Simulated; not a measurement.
# H on Al(100): change of the work function, part 2 of 2

How does H on the hollow site change the work function of Al(100) as the layer fills?

Plane-wave DFT, PBE, built-in PAW.

So far, work function, upper face (eV): step 2 (the clean slab) 4.29; step 3 (37 atoms, coverage 0.111 ML, cell 3x3) 4.27; step 4 (17 atoms, coverage 0.25 ML, cell 2x2) 4.20.

## (5) The covered slab, k-mesh 6×6×1, coverage 0.5 ML

System of this step: Al8H (H/Al(100)). The cell holds 18 atoms: 16 Al and 2 H. Cell: a = 5.728 Å, b = 5.728 Å, c = 24.686 Å, α = 90.0°, β = 90.0°, γ = 90.0°. Vacuum lies along c.

The input, input.yaml:

```yaml
crystal:
  lattice:
    - [5.7275649276, 0.0, 0.0]
    - [0.0, 5.7275649276, 0.0]
    - [0.0, 0.0, 24.6858901531]
  atoms:
    - { symbol: Al, position: [0.25, 0.25, 0.364580736] }
    - { symbol: Al, position: [0.0, 0.0, 0.4466114015] }
    - { symbol: Al, position: [0.25, 0.25, 0.5280073845] }
    - { symbol: Al, position: [0.0, 0.0, 0.6111138816] }
    - { symbol: Al, position: [0.25, 0.75, 0.364580736] }
    - { symbol: Al, position: [0.0, 0.5, 0.4466114015] }
    - { symbol: Al, position: [0.25, 0.75, 0.5280073845] }
    - { symbol: Al, position: [0.0, 0.5, 0.6111138816] }
    - { symbol: Al, position: [0.75, 0.25, 0.364580736] }
    - { symbol: Al, position: [0.5, 0.0, 0.4466114015] }
    - { symbol: Al, position: [0.75, 0.25, 0.5280073845] }
    - { symbol: Al, position: [0.5, 0.0, 0.6111138816] }
    - { symbol: Al, position: [0.75, 0.75, 0.364580736] }
    - { symbol: Al, position: [0.5, 0.5, 0.4466114015] }
    - { symbol: Al, position: [0.75, 0.75, 0.5280073845] }
    - { symbol: Al, position: [0.5, 0.5, 0.6111138816] }
    - { symbol: H, position: [0.25, 0.25, 0.635419264] }
    - { symbol: H, position: [0.75, 0.75, 0.635419264] }
kpoints:
  mp_grid: { grid: [6, 6, 1] }
hamiltonian:
  xc: pbe
scf:
  occupations: { method: fermi_dirac, width: 0.1 }
  convergence: { dr2_threshold: 1.0e-08 }
efield:
  axis: 3
  dipole_correction: true
  ramp_position: 0.97
  ramp_width: 0.06
relax:
  f_tol: 0.02
  max_steps: 60
  constraints: [{ sites: [0, 1, 4, 5, 8, 9, 12, 13] }]
output:
  dos: { projected: true, e_range: [-8, 4] }
  write_potential: true
  write_density: true
  volumetric_format: npy
  elf: true
```

Started as:

```bash
$ dft run input.yaml --threads 2 --pin off --max-ram 4096MiB --backend cpu --events-out ev --progress --plain --runs-dir out
```

The job ended after 51 s (2 threads of Arm Neoverse V1, shared host; peak memory 0.94 GiB).

Relaxation path:

```
step  energy less that of the first step (eV)  largest force component (eV/Å)
   1                                   0.0000                          0.2155
   2                                  -0.0304                          0.1270
   3                                  -0.0398                          0.0193
```

The run keeps the 16 symmetry operations that it works with, so distortions that break them were not tested.

The atoms that moved most (Å):

| atom | dx | dy | dz | length |
| --- | --- | --- | --- | --- |
| H18 | 0.000 | 0.000 | 0.115 | 0.115 |
| H17 | 0.000 | 0.000 | 0.115 | 0.115 |
| Al3 | 0.000 | 0.000 | -0.036 | 0.036 |
| Al15 | 0.000 | 0.000 | -0.036 | 0.036 |
| Al11 | 0.000 | 0.000 | 0.027 | 0.027 |
| Al7 | 0.000 | 0.000 | 0.027 | 0.027 |

The relaxed structure:

```xyz
18
Lattice="5.7276 0.0000 0.0000 0.0000 5.7276 0.0000 0.0000 0.0000 24.6859" Properties=species:S:1:pos:R:3
Al    1.4319    1.4319    9.0000
Al    0.0000    0.0000   11.0250
Al    1.4319    1.4319   12.9988
Al    0.0000    0.0000   15.0812
Al    1.4319    4.2957    9.0000
Al    0.0000    2.8638   11.0250
Al    1.4319    4.2957   13.0618
Al    0.0000    2.8638   15.0812
Al    4.2957    1.4319    9.0000
Al    2.8638    0.0000   11.0250
Al    4.2957    1.4319   13.0618
Al    2.8638    0.0000   15.0812
Al    4.2957    4.2957    9.0000
Al    2.8638    2.8638   11.0250
Al    4.2957    4.2957   12.9988
Al    2.8638    2.8638   15.0812
H     1.4319    1.4319   15.8010
H     4.2957    4.2957   15.8010
```

The relaxation took 3 steps and lowered the energy by 0.040 eV; the largest force on the free atoms ends at 0.019 eV/Å.

The covered face has 4.08 eV, -0.21 eV against the clean one; the bare back face has moved by +0.02 eV, a measure of how thin the slab is.

## (6) The covered slab, k-mesh 12×12×1, coverage 1 ML

System of this step: Al4H (H/Al(100)). The cell holds 5 atoms: 4 Al and 1 H. Its edges and angles: a = 2.864 Å, b = 2.864 Å, c = 24.686 Å, α = 90.0°, β = 90.0°, γ = 90.0°. Vacuum lies along c.

input.yaml, the sections that differ from step 5:

```yaml
crystal:
  lattice:
    - [2.8637824638, 0.0, 0.0]
    - [0.0, 2.8637824638, 0.0]
    - [0.0, 0.0, 24.6858901531]
  atoms:
    - { symbol: Al, position: [0.5, 0.5, 0.364580736] }
    - { symbol: Al, position: [0.0, 0.0, 0.4466114015] }
    - { symbol: Al, position: [0.5, 0.5, 0.5280073845] }
    - { symbol: Al, position: [0.0, 0.0, 0.6111138816] }
    - { symbol: H, position: [0.5, 0.5, 0.635419264] }
kpoints:
  mp_grid: { grid: [12, 12, 1] }
relax:
  f_tol: 0.02
  max_steps: 60
  constraints: [{ sites: [0, 1] }]
output:
  write_potential: true
  write_density: true
  volumetric_format: npy
# hamiltonian, scf, efield: as in step 5
```

The job ended after 12 s (2 threads; peak memory 0.39 GiB; 23 s of CPU time).

Relaxation path:

```
step  energy less that of the first step (eV)  largest force component (eV/Å)
   1                                   0.0000                          0.3112
   2                                  -0.0204                          0.1442
   3                                  -0.0250                          0.0509
   4                                  -0.0254                          0.0068
```

The run keeps the 8 symmetry operations that it works with, so distortions that break them were not tested.

The atoms that moved most (Å):

```
atom     dx     dy      dz  length
  H5  0.000  0.000   0.151   0.151
 Al3  0.000  0.000  -0.014   0.014
```

The relaxed structure:

```xyz
5
Lattice="2.8638 0.0000 0.0000 0.0000 2.8638 0.0000 0.0000 0.0000 24.6859" Properties=species:S:1:pos:R:3
Al    1.4319    1.4319    9.0000
Al    0.0000    0.0000   11.0250
Al    1.4319    1.4319   13.0203
Al    0.0000    0.0000   15.0842
H     1.4319    1.4319   15.8371
```

Running mean over 2.025 Å of the planar mean; the ramp of the sawtooth is left out. Table of electron's electrostatic potential energy less the Fermi level by z:

```csv
z (Å),electron's electrostatic potential energy less the Fermi level (eV)
3.5,4.24
4.0,4.24
4.5,4.24
5.0,4.24
5.5,4.23
6.0,4.18
6.5,4.02
7.0,3.47
7.5,1.85
8.0,-0.540
8.5,-2.85
9.0,-4.21
9.5,-4.55
10.0,-4.62
10.5,-4.65
11.0,-4.66
11.5,-4.72
12.0,-4.73
12.5,-4.70
13.0,-4.58
13.5,-4.47
14.0,-4.49
14.5,-4.68
15.0,-5.27
15.5,-4.57
16.0,-2.40
16.5,0.136
17.0,2.60
17.5,3.58
18.0,3.83
18.5,3.88
19.0,3.90
19.5,3.90
20.0,3.90
20.5,3.90
21.0,3.90
21.5,3.90
```

The relaxation took 4 steps and lowered the energy by 0.025 eV; the largest force on the free atoms ends at 0.0068 eV/Å.

The covered face has 3.90 eV, -0.39 eV against the clean one; the bare back face has moved by -0.06 eV, a measure of how thin the slab is.

## (7) Work function against coverage

This step: plane-wave DFT, PBE, built-in PAW; work function against coverage.

The runs are now put side by side.

Numbers from this step:

```yaml
work_function_of_the_clean_face: 4.293 eV
largest_change_of_the_work_function: -0.3906 eV
```

The work function of the covered face by coverage:

```csv
coverage (adsorbates/nm²),work function of the covered face (eV)
0.00,4.29
1.35,4.27
3.05,4.20
6.10,4.08
12.19,3.90
```

The dipole per adsorbate comes from the change of the cell's dipole. Coverage, by row:

| coverage (1/nm²) | coverage (ML) | work function (eV) | change (eV) | dipole per adsorbate, positive end outwards (debye) | mean height of the added atoms over the highest substrate atom (Å) |
| --- | --- | --- | --- | --- | --- |
| 1.355 | 0.1111 | 4.266 | -0.02673 | 0.103 | 0.7179 |
| 3.048 | 0.25 | 4.2 | -0.09257 | 0.096 | 0.7197 |
| 6.097 | 0.5 | 4.08 | -0.2127 | 0.1 | 0.7197 |
| 12.19 | 1 | 3.902 | -0.3906 | 0.072 | 0.7528 |

## (8) Results

```yaml
work_function_of_the_clean_face: 4.29 eV
work_function_at_0p11_ml: 4.27 eV
work_function_at_0p25_ml: 4.20 eV
work_function_at_0p5_ml: 4.08 eV
work_function_at_1_ml: 3.90 eV
dipole_per_adsorbate_at_0p11_ml_positive_end_outwards: 0.10 D
```

**Reading.** At the lowest coverage H changes the work function of Al(100) by under 0.15 eV, within the error of so thin a slab; the largest change, -0.39 eV, comes at higher coverage. The slab has 4 layers, at the tabulated experimental lattice constant, one starting site was run, and quantum-size effects of a slab this thin can reach one or two tenths of an eV.

[Logs are printed without paths, hosts, clocks, repeated set-up lines and the standing remarks that a program may print on its own settings, such as how far it seeks lower states.]

[Hosts, paths, dates, database ids (printed as entryN), source tags and the programs' standing remarks are cut or masked in the printed files.]

[Maps of the electrostatic potential energy from the program leave out the sawtooth potential of an applied field or a dipole correction, so their vacuum need not be flat; planar profiles and work functions include it.]
